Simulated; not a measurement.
Records of electronic-structure calculations. Some values are withheld and marked by numbers in brackets.

### Relaxing random alloy of the zinc-blende GaAs-InAs line, x = 0.125 (64 atoms)

The cell holds 64 atoms: 28 Ga, 32 As and 4 In. Its edges and angles: a = 11.671 Å, b = 11.691 Å, c = 11.702 Å, α = 89.4°, β = 90.6°, γ = 89.3°. It derives from GaAs (zinc-blende GaAs-InAs) and InAs, repeated 2×2×2. zinc-blende GaAs-InAs: 64 atoms, 4 of 32 Ga sites given to In at random, cell and internal coordinates interpolated linearly between the end members (Vegard's rule), displaced by a Gaussian of 0.02 Å. Lattice constants are starting values near those of PBE; then relaxed.

```yaml
method: Kohn-Sham DFT, PBE, PAW (set soft_2), plane waves (and 3 further levels or steps)
program: unnamed code
settings_of_one_run: cutoff 420 eV, 1×1×1 k-mesh, Fermi-Dirac occupations, smearing width 0.025 eV, threads 4, repeats 1×1×1, PAW set soft 2
cost: 7 runs, 35 min in all on 4 threads of Arm Neoverse V1, shared host (the runs of this entry)
notes: One k-point samples the zone, so gaps and level spacings can miss the band edges. The host structure and its lattice constant were typed by rule, without a check against the phase diagram. Only the Γ point is sampled in the main run, in a cell whose shortest periodic width is 12 Å.
energy_change_in_the_relaxation: -27.15 meV/atom
r_m_s_displacement: [1]
largest_displacement: 0.225 Å
free_energy_per_atom: -4433.2447 eV/atom
density: 5.002 g/cm³
pressure: -0.00349 GPa
r_m_s_force_component: 0.00707 eV/Å
spacing_of_highest_filled_and_lowest_empty_level: 0.1695 eV
wall_time_of_the_7_dft_runs: 35 min
```

Q: Give the missing entries.

[1] r.m.s. displacement (InGa7As8 (random alloy of the zinc-blende GaAs-InAs line, x = 0.125)): 0.08 Å. Relaxation lowers the energy by 27.1 meV/atom and moves atoms by 0.08 Å r.m.s.; the r.m.s. force component goes from 0.43 to 0.0071 eV/Å. Displacements are taken in the final cell, so they leave out its strain. By the final cutoffs no bond was broken or made.

[Logs are printed without paths, hosts, clocks, repeated set-up lines and the standing remarks that a program may print on its own settings, such as how far it seeks lower states.]

[Hosts, paths, dates, database ids (printed as entryN), source tags and the programs' standing remarks are cut or masked in the printed files.]
